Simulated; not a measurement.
# 4-layer 2H-CrTe2 (2H stacking) in a perpendicular field

Aim: how the 4-layer 2H-CrTe2 (2H stacking) screens a field along its normal, and what the field does to its bands. A positive field points along +c.

Calculated with an electronic-structure code; plane-wave DFT, LDA, built-in PAW, in the first sound run; inputs show where later runs differ.

**1. The starting structure**

The cell holds 12 atoms: 8 Te and 4 Cr. Its edges and angles: a = 3.690 Å, b = 3.690 Å, c = 76.022 Å, α = 90.0°, β = 90.0°, γ = 120.0°. Regions: layer 1: 2H-CrTe2, 3 atoms (2 Te and 1 Cr); layer 2: 2H-CrTe2, 3 atoms (2 Te and 1 Cr); layer 3: 2H-CrTe2, 3 atoms (2 Te and 1 Cr); layer 4: 2H-CrTe2, 3 atoms (2 Te and 1 Cr). Vacuum lies along c.

**2. Relaxation**

The starting cell is a guess, so the in-plane lattice and the atoms are relaxed first, with the slab cut off from its images along the normal.

input.yaml

```yaml
crystal:
  lattice:
    - [3.69, 0.0, 0.0]
    - [-1.845, 3.19563374, 0.0]
    - [0.0, 0.0, 76.0215079912]
  atoms:
    - { symbol: Te, position: [0.3333333333, 0.6666666667, 0.3518741039] }
    - { symbol: Cr, position: [0.0, 0.0, 0.3726272899] }
    - { symbol: Te, position: [0.3333333333, 0.6666666667, 0.393380476] }
    - { symbol: Te, position: [0.0, 0.0, 0.4367892439] }
    - { symbol: Cr, position: [0.3333333333, 0.6666666667, 0.45754243] }
    - { symbol: Te, position: [0.0, 0.0, 0.478295616] }
    - { symbol: Te, position: [0.3333333333, 0.6666666667, 0.521704384] }
    - { symbol: Cr, position: [0.0, 0.0, 0.54245757] }
    - { symbol: Te, position: [0.3333333333, 0.6666666667, 0.5632107561] }
    - { symbol: Te, position: [0.0, 0.0, 0.606619524] }
    - { symbol: Cr, position: [0.3333333333, 0.6666666667, 0.6273727101] }
    - { symbol: Te, position: [0.0, 0.0, 0.6481258961] }
  periodic: [true, true, false]
kpoints:
  mp_grid: { grid: [12, 12, 1] }
hamiltonian:
  xc: lda
scf:
  occupations: { method: fermi_dirac, width: 0.05 }
  convergence: { dr2_threshold: 1.0e-09 }
relax:
  f_tol: 0.004
  max_steps: 90
  cell: {}
output:
  write_potential: true
  write_density: true
  volumetric_format: npy
```

Started as:

```
$ dft run input.yaml --threads 4 --pin off --max-ram 12288MiB --backend cpu --events-out ev --progress --plain --runs-dir out
```

Numbers of over 12 decimals in the logs are rounded to 6 here.

The program printed:

```text
Warning: relax.cell: scf.convergence.dr2_threshold = 1e-9 eV is looser than the 1.1345924668e-10 eV advised for a relaxation that steers and ends on the stress (1e-10 eV for each atom of the cell: 12, times the square of relax.cell.stress_2d_tol = 0.05 N/m over 32.5 Å (the atoms' height at the walk's start and 5 Å past either face), 1.537e-2 GPa, over a crystal's default 0.05). What an SCF threshold leaves in a stress goes as its square root, and in the free energy as the threshold itself, and one threshold admits the most on a small cell: [figures from the program's tests cut] Set scf.convergence.dr2_threshold to 1.1345924668e-10 eV or tighter. [rest of the remark cut]
Engine: dft, aarch64-unknown-linux-gnu
Pseudopotentials: kind: paw
Pseudopotential: Te, paw, valence charge 16, recommended cutoff 420 eV (normal), Te.paw
Pseudopotential: Cr, paw, valence charge 14, recommended cutoff 420 eV (normal), Cr.paw
Functional definition: SPW92
  exchange = slater_x
  correlation = pw_c
Crystal: 12 atoms, lattice volume = 896.437 Å³
Basis set: ecut = 420 eV, 17583 PW (Γ)
Bands: 111, of which v1, the nominal top of the filled ones, is band 92 counted from 1 (91 counted from 0)
Symmetry: 12 space group operations
Space group: P-3m1 (ITA 164), of the structure as read, at distance tolerance 9.6e-5 Å
k-points: 19 of 144
Non-local potential: Te, projectors of the file, l = 0: 2, l = 1: 2, l = 2: 2, l = 3: 2
Non-local potential: Cr, projectors of the file, l = 0: 3, l = 1: 2, l = 2: 3, l = 3: 1
PAW form: soft (Blöchl's): semilocal exchange-correlation on the pseudo side does not see the compensation charge
PAW frozen core: Te, regenerated for the run's functional, and the local potential with it (the file was generated under x = pbe(κ = 0.804, μ = 0.219515), c = pbe(β = 0.066725))
PAW frozen core: Cr, regenerated for the run's functional, and the local potential with it (the file was generated under x = pbe(κ = 0.804, μ = 0.219515), c = pbe(β = 0.066725))
PAW one-centre angular grid: Te, 590 points (default); XC on 64 Gauss nodes
PAW one-centre angular grid: Cr, 590 points (default); XC on 64 Gauss nodes
Initial density: superposition of atomic densities (neutral atoms: chi_scale 0, normalization atom), corrected by the library's trained network
Initial wavefunctions: pseudopotential atomic-orbital guess
Functional: x = slater, c = lda
SCF iter   1: F=—  HF=-67909.286796 eV  |F-HF|=—  |Δ(HF+E_count)|=         —  Δρ=5.64e-3  dr2=9.08e-1  ethr=1.77e-3  ⟨swp⟩=14.1  Hψ=12599  notcnv=0  defer=26
preconditioner: auto → LDOS  [metal: Δε(μ)=0.044 eV  Ē_g=6.325 eV  σ=0.050 eV  W_gap=0.21  n_scr=152 (ndim 8)  ℏωp=10.5 eV  f_vac=0.655  D(μ)=6.64/eV (n_scr^D=28)  β→1.0]
SCF iter   2: F=—  HF=-67909.459585 eV  |F-HF|=—  |Δ(HF+E_count)|=   1.73e-1  Δρ=1.21e-2  dr2=3.67e0  ethr=4.93e-4  ⟨swp⟩=4.1  Hψ=3953  notcnv=0  defer=63  recentre
SCF iter   3: F=—  HF=-67909.263566 eV  |F-HF|=—  |Δ(HF+E_count)|=   1.96e-1  Δρ=3.68e-3  dr2=3.40e-1  ethr=4.93e-4  ⟨swp⟩=3.8  Hψ=3623  notcnv=0  defer=56
SCF iter   4: F=—  HF=-67909.254402 eV  |F-HF|=—  |Δ(HF+E_count)|=   9.16e-3  Δρ=7.50e-4  dr2=2.27e-2  ethr=1.85e-4  ⟨swp⟩=2.2  Hψ=3305  notcnv=0  defer=57
SCF iter   5: F=—  HF=-67909.252616 eV  |F-HF|=—  |Δ(HF+E_count)|=   1.79e-3  Δρ=2.92e-4  dr2=1.48e-3  ethr=1.23e-5  ⟨swp⟩=2.9  Hψ=2793  notcnv=0  defer=57
SCF iter   6: F=—  HF=-67909.252671 eV  |F-HF|=—  |Δ(HF+E_count)|=   5.56e-5  Δρ=9.17e-5  dr2=7.92e-5  ethr=8.06e-7  ⟨swp⟩=3.0  Hψ=2892  notcnv=0  defer=57
SCF iter   7: F=—  HF=-67909.252804 eV  |F-HF|=—  |Δ(HF+E_count)|=   1.33e-4  Δρ=5.27e-5  dr2=4.88e-5  ethr=4.31e-8  ⟨swp⟩=3.0  Hψ=3583  notcnv=0  defer=57
SCF iter   8: F=—  HF=-67909.252821 eV  |F-HF|=—  |Δ(HF+E_count)|=   1.71e-5  Δρ=2.87e-5  dr2=1.05e-5  ethr=2.65e-8  ⟨swp⟩=2.2  Hψ=2530  notcnv=0  defer=57
SCF iter   9: F=—  HF=-67909.253077 eV  |F-HF|=—  |Δ(HF+E_count)|=   2.56e-4  Δρ=7.68e-6  dr2=8.19e-7  ethr=5.72e-9  ⟨swp⟩=2.1  Hψ=2869  notcnv=0  defer=57
SCF iter  10: F=—  HF=-67909.253079 eV  |F-HF|=—  |Δ(HF+E_count)|=   1.95e-6  Δρ=2.01e-6  dr2=3.69e-8  ethr=4.45e-10  ⟨swp⟩=2.8  Hψ=3175  notcnv=0  defer=57
SCF iter  11: F=—  HF=-67909.253079 eV  |F-HF|=—  |Δ(HF+E_count)|=   1.83e-7  Δρ=9.88e-7  dr2=1.19e-8  ethr=2.01e-11  ⟨swp⟩=3.1  Hψ=3935  notcnv=0  defer=57
SCF iter  12: F=-67909.253079 eV  HF=-67909.253079 eV  |F-HF|=6.17e-9  |Δ(HF+E_count)|=   7.72e-8  Δρ=2.61e-7  dr2=8.54e-10  ethr=1.00e-12  ⟨swp⟩=10.0  Hψ=16201  notcnv=0
SCF 1 converged in 12 iterations: F = -67909.253079 eV  dr2 = 8.54e-10
  greatest PAW one-centre occupation: 1.000 electrons in one spin orbital (limit 2), on the Cr atom at site 10 (counted from 0), in its partial waves of l = 0
relax step   1: F+E_penalty+E_count = -67909.25307903 eV  Δ(F+E_penalty+E_count) = +0.000e0 eV  max|allowed force component| = 2.393e-1 eV/Å  Δτ_max = 0.0000 Å  P = -24.906 N/m  Ω = 896.437 Å³  fix = [c, alpha, beta]  reactions: c -0.000 N/m  (12 SCF iters, accepted)
Crystal: 12 atoms, lattice volume = 811.177 Å³
Basis set: ecut = 420 eV, 15765 PW (Γ)
Initial density: handed on by an earlier stage of this run
Initial wavefunctions: those handed on with the density
iter 1 solved again at ethr=3.80e-4 eV; its pass at ethr=3.10e-3 eV (dr2=6.98e-1 eV) is discarded
SCF iter   1: F=—  HF=-67910.699456 eV  |F-HF|=—  |Δ(HF+E_count)|=         —  Δρ=8.06e-3  dr2=7.01e-1  ethr=3.80e-4  ⟨swp⟩=3.4  Hψ=13284  notcnv=0
preconditioner: auto → LDOS  [metal: Δε(μ)=0.068 eV  Ē_g=6.618 eV  σ=0.050 eV  W_gap=0.32  n_scr=128 (ndim 8)  ℏωp=11.1 eV  f_vac=0.651  D(μ)=2.89/eV (n_scr^D=18)  β→1.0]
SCF iter   2: F=—  HF=-67911.228588 eV  |F-HF|=—  |Δ(HF+E_count)|=   5.29e-1  Δρ=2.78e-2  dr2=8.27e0  ethr=3.80e-4  ⟨swp⟩=4.7  Hψ=5567  notcnv=0  defer=3  recentre
SCF iter   3: F=—  HF=-67910.628702 eV  |F-HF|=—  |Δ(HF+E_count)|=   6.00e-1  Δρ=6.14e-3  dr2=4.46e-1  ethr=3.80e-4  ⟨swp⟩=4.2  Hψ=5462  notcnv=0  defer=67
SCF iter   4: F=—  HF=-67910.605382 eV  |F-HF|=—  |Δ(HF+E_count)|=   2.33e-2  Δρ=1.73e-3  dr2=1.57e-1  ethr=2.43e-4  ⟨swp⟩=3.1  Hψ=3305  notcnv=0  defer=67
SCF iter   5: F=—  HF=-67910.593905 eV  |F-HF|=—  |Δ(HF+E_count)|=   1.15e-2  Δρ=6.28e-4  dr2=4.87e-3  ethr=8.52e-5  ⟨swp⟩=3.1  Hψ=3506  notcnv=0  defer=67
SCF iter   6: F=—  HF=-67910.593329 eV  |F-HF|=—  |Δ(HF+E_count)|=   5.76e-4  Δρ=2.15e-4  dr2=4.57e-4  ethr=2.65e-6  ⟨swp⟩=3.8  Hψ=4123  notcnv=0  defer=67
SCF iter   7: F=—  HF=-67910.593357 eV  |F-HF|=—  |Δ(HF+E_count)|=   2.82e-5  Δρ=1.36e-4  dr2=1.85e-4  ethr=2.48e-7  ⟨swp⟩=2.6  Hψ=2658  notcnv=0  defer=67
[...]
relax step  11: F+E_penalty+E_count = -67910.92107647 eV  Δ(F+E_penalty+E_count) = +5.297e-6 eV  max|allowed force component| = 1.918e-3 eV/Å  Δτ_max = 0.0015 Å  P = -0.014 N/m  Ω = 758.059 Å³  energy of the carried Pulay correction = +1.675e-2 eV  fix = [c, alpha, beta]  reactions: c -0.000 N/m  (10 SCF iters, accepted)
relax step  12: F+E_penalty+E_count = -67910.91049530 eV  Δ(F+E_penalty+E_count) = +1.058e-2 eV  max|allowed force component| = 1.521e-3 eV/Å  Δτ_max = 0.0000 Å  P = -0.110 N/m  Ω = 758.059 Å³  fix = [c, alpha, beta]  reactions: c -0.000 N/m  stress off target by 1.10e-1 N/m on what of the cell is left free  SCF on the basis re-selected at this cell (its energy is not comparable with the rows above)  (9 SCF iters)
relax step  13: F+E_penalty+E_count = -67910.91055353 eV  Δ(F+E_penalty+E_count) = -5.822e-5 eV  max|allowed force component| = 1.546e-4 eV/Å  Δτ_max = 0.0012 Å  P = -0.003 N/m  Ω = 757.738 Å³  energy of the carried Pulay correction = +4.327e-5 eV  fix = [c, alpha, beta]  reactions: c -0.000 N/m  (9 SCF iters, accepted)
iter 1 solved again at ethr=7.04e-6 eV; its pass at ethr=3.10e-3 eV (dr2=1.29e-2 eV) is discarded
SCF iter   1: F=—  HF=-67910.910504 eV  |F-HF|=—  |Δ(HF+E_count)|=         —  Δρ=1.01e-5  dr2=3.09e-7  ethr=7.04e-6  ⟨swp⟩=5.0  Hψ=18881  notcnv=0
eigensolver tolerance schedule: the retry pair's looser diagonalisation over-reported the residual by 41959.36 of it (diagonalisation noise at an unbounded share of the residual, at the tolerance the schedule requests for it); recorded, not acted on — ethr = c·dr2/N_el stays at c = 1.0e-1
SCF iter   2: F=—  HF=-67910.910501 eV  |F-HF|=—  |Δ(HF+E_count)|=   2.94e-6  Δρ=1.49e-5  dr2=1.75e-6  ethr=1.68e-10  ⟨swp⟩=6.7  Hψ=8740  notcnv=0
SCF iter   3: F=—  HF=-67910.910501 eV  |F-HF|=—  |Δ(HF+E_count)|=   4.72e-7  Δρ=1.04e-5  dr2=1.26e-6  ethr=1.68e-10  ⟨swp⟩=3.0  Hψ=4179  notcnv=0
SCF iter   4: F=—  HF=-67910.910501 eV  |F-HF|=—  |Δ(HF+E_count)|=   1.10e-7  Δρ=5.20e-6  dr2=8.86e-8  ethr=1.68e-10  ⟨swp⟩=3.0  Hψ=3269  notcnv=0
SCF iter   5: F=—  HF=-67910.910501 eV  |F-HF|=—  |Δ(HF+E_count)|=   2.80e-8  Δρ=3.86e-6  dr2=4.97e-8  ethr=4.82e-11  ⟨swp⟩=2.0  Hψ=2857  notcnv=0
SCF iter   6: F=—  HF=-67910.910501 eV  |F-HF|=—  |Δ(HF+E_count)|=   1.36e-8  Δρ=2.94e-6  dr2=2.85e-8  ethr=2.70e-11  ⟨swp⟩=2.0  Hψ=2796  notcnv=0
SCF iter   7: F=—  HF=-67910.910501 eV  |F-HF|=—  |Δ(HF+E_count)|=   1.27e-8  Δρ=1.75e-6  dr2=1.08e-8  ethr=1.55e-11  ⟨swp⟩=3.0  Hψ=4070  notcnv=0
SCF iter   8: F=-67910.910501 eV  HF=-67910.910501 eV  |F-HF|=2.98e-9  |Δ(HF+E_count)|=   6.58e-9  Δρ=2.48e-7  dr2=6.84e-10  ethr=1.00e-12  ⟨swp⟩=15.6  Hψ=19145  notcnv=0
SCF 14 converged in 8 iterations: F = -67910.910501 eV  dr2 = 6.84e-10
relax step  14: F+E_penalty+E_count = -67910.91050073 eV  Δ(F+E_penalty+E_count) = +5.280e-5 eV  max|allowed force component| = 1.571e-4 eV/Å  Δτ_max = 0.0000 Å  P = -0.004 N/m  Ω = 757.738 Å³  fix = [c, alpha, beta]  reactions: c -0.000 N/m  stress off target by 3.52e-3 N/m on what of the cell is left free  SCF on the basis re-selected at this cell (its energy is not comparable with the rows above)  (8 SCF iters)
basis re-selected at this cell: Δ(F+E_penalty+E_count) = +5.280e-5 eV, ΔP = -0.000 N/m vs the last step (what re-selecting the basis moved, of the pressure what is left beyond the Pulay correction that the steps carried, after the strain that the cell walked since its last selection, with what the two solves' SCF thresholds leave and, on support functions, any second-order correction that the steps lacked; it is no m [...]
WARN: The output density's exchange-correlation potential varies sharply where the density is thin. Do not read a vacuum level from v_tot or v_xc, or from such a field of the output density. On a cell that repeats whose density bears no net charge and no dipole along the vacuum's axis use v_es (v_loc + v_h of the components); under efield.dipole_correction with no amplitude use v_es + v_field, which holds any externa [...]
SCF converged after 8 iterations
Free energy (F): -67910.910501 eV
Harris-Foulkes:  -67910.910501 eV  (|F-HF|=2.98e-9)
Internal energy: -67910.909170 eV  (E = F + TS)
E sigma→0 (E₀):  -67910.909836 eV
Entropy (-TS):   -0.001330 eV (-0.111 meV/atom)
Fermi energy:    -4.728169 eV
--- Per-component energies (eV) ---
  E_band       = -5753.574877
  E_kinetic    = 2851.976611
  E_local      = -3135392.873625  (includes V_loc(G=0)·N_el)
  E_nonlocal   = -2096.350914
  E_hartree    = 1567239.673586
  E_xc         = -1554.414037
  E_vxc        = -1562.034415  (∫ρ·V_xc dr)
  E_paw        = -40652.208867  (= ΣΔE_a)
  E_vpaw       = -4033.618238  (= ΣTr[D̂ρ^β])
  E_aug_tail   = -0.000206  (compensation charges beyond the density's cutoff)
  E_ewald      = 1541686.398494
  E_core_change = 6.889789  (= ΣΔE_core)
  E_smearing   = -0.001330  (= −TS)
  E_closure    = 0.000000  (closes the sum)
  Σ components = -67910.910501   (vs F -67910.910501, Δ=0.00e0)
--- Forces (eV/Å), atoms counted from 1 ---
  atom   1  Te    -0.00000000    -0.00000000    -0.00015711
  atom   2  Cr     0.00000000     0.00000000    -0.00001887
  atom   3  Te     0.00000000    -0.00000000    -0.00014612
  atom   4  Te    -0.00000000     0.00000000    -0.00011249
  atom   5  Cr    -0.00000000    -0.00000000    -0.00001582
  atom   6  Te     0.00000000     0.00000000     0.00004058
  atom   7  Te     0.00000000    -0.00000000    -0.00004058
  atom   8  Cr     0.00000000     0.00000000     0.00001582
  atom   9  Te     0.00000000    -0.00000000     0.00011249
  atom  10  Te     0.00000000     0.00000000     0.00014612
  atom  11  Cr     0.00000000    -0.00000000     0.00001887
  atom  12  Te     0.00000000     0.00000000     0.00015711
  max |Σ_I F_I| component: 1.39e-17 eV/Å
--- 2D stress c σ (N/m, compression-positive) ---
       -0.003523      -0.000000      -0.000000
        0.000000      -0.003523      -0.000000
       -0.000000      -0.000000      -0.000000
  P = ½ c Tr σ = -0.0035 N/m
--- Band table (eV; the first three rows and the last of 19) ---
  k-point 0: bands = [... 88 lower, -5.6010, -5.0685, -4.9868, -4.9580, -1.7376, -1.7376, -1.7357, -1.7357, ... 15 higher]
  k-point 1: bands = [... 88 lower, -5.5665, -5.0111, -5.0033, -4.9960, -2.3393, -2.3249, -2.3100, -2.2176, ... 15 higher]
  k-point 2: bands = [... 88 lower, -5.5759, -5.2369, -5.2077, -5.1423, -3.3147, -3.2736, -3.2230, -3.1995, ... 15 higher]
  k-point 18: bands = [... 88 lower, -5.1765, -5.1320, -5.0748, -5.0320, -4.4856, -4.4856, -4.4811, -4.4811, ... 15 higher]
  the weakly bound empty levels are not read free of the cell's end (no_gap_told)
--- Relaxed structure (12 steps of the walk, 11 accepted, 2 SCFs on fresh bases) ---
  F+E_penalty+E_count = -67910.91050073 eV   max|allowed force component| = 1.571e-4 eV/Å   (the final SCF, on the basis selected at the relaxed cell)
  cell:  # Å, volume = 757.7383 Å³
    - [3.392549, 0, 0]
    - [-1.696274, 2.938033, 0]
    - [0, 0, 76.0215079912]
  atoms:
    - { symbol: Te, position: [0.333333, 0.666667, 0.344923] }
    - { symbol: Cr, position: [5.007777499750051e-18, -5.088522196306338e-17, 0.367061] }
    - { symbol: Te, position: [0.333333, 0.666667, 0.389250] }
    - { symbol: Te, position: [6.731458870576591e-18, -5.0885221963063424e-17, 0.433483] }
    - { symbol: Cr, position: [0.333333, 0.666667, 0.455663] }
    - { symbol: Te, position: [8.906304495270873e-18, -5.088522196306341e-17, 0.477842] }
    - { symbol: Te, position: [0.333333, 0.666667, 0.522158] }
    - { symbol: Cr, position: [1.0684958929251732e-17, -5.0885221963063375e-17, 0.544337] }
    - { symbol: Te, position: [0.333333, 0.666667, 0.566517] }
    - { symbol: Te, position: [1.2400889184337267e-17, -5.088522196306343e-17, 0.610750] }
    - { symbol: Cr, position: [0.333333, 0.666667, 0.632939] }
    - { symbol: Te, position: [1.455142701850815e-17, -5.088522196306341e-17, 0.655077] }
```

Wall time 12 min (4 threads of Arm Neoverse V1, shared host); peak memory 3 GiB; 47 min of CPU time.

The steps of the relaxation:

```csv
step,energy less that of the first step (eV),largest force component (eV/Å),volume (Å³)
1,0.0000,0.2393,896.44
2,-1.3405,0.4380,811.18
3,-1.3186,1.2997,736.07
4,-1.6055,0.1291,772.28
5,-1.6375,0.0980,765.75
6,-1.6605,0.0334,758.13
7,-1.6662,0.0114,759.36
8,-1.6676,0.0299,758.23
9,-1.6679,0.0090,758.33
10,-1.6680,0.0043,757.99
11,-1.6680,0.0019,758.06
12*,-1.6574,0.0015,758.06
13,-1.6575,0.0002,757.74
14*,-1.6574,0.0002,757.74
```

Relaxation steps marked * repeat the geometry before them on a plane-wave basis chosen anew for their cell, so energy and pressure can jump there. Relaxation step 3 was tried and not accepted.

Forces are held to the 12 operations that the run works with; a distortion that breaks them can't arise in this run.

```csv
cell as run,before,after,change
a (Å),3.690,3.393,-8.1 %
b (Å),3.690,3.393,-8.1 %
```

The atoms that moved most (Å, along periodic axes as changes of fractional coordinates times the final cell, across vacuum about the mean position):

```csv
atom,dx,dy,dz,length
Te12,0.000,0.000,0.528,0.528
Te1,0.000,0.000,-0.528,0.528
Cr2,0.000,0.000,-0.423,0.423
Cr11,0.000,0.000,0.423,0.423
Te3,0.000,0.000,-0.314,0.314
Te10,0.000,0.000,0.314,0.314
Te9,0.000,0.000,0.251,0.251
Te4,0.000,0.000,-0.251,0.251
```

Numbers from this step:

```
energy at zero smearing : -67910.9098 eV
```

The lattice constant a goes from 3.690 to 3.393 Å.

(Part 1 of 4 ends here.)

[Logs are printed without paths, hosts, clocks, repeated set-up lines and the standing remarks that a program may print on its own settings, such as how far it seeks lower states.]

[Hosts, paths, dates, database ids (printed as entryN), source tags and the programs' standing remarks are cut or masked in the printed files.]

[Maps of the electrostatic potential energy from the program leave out the sawtooth potential of an applied field or a dipole correction, so their vacuum need not be flat; planar profiles and work functions include it.]
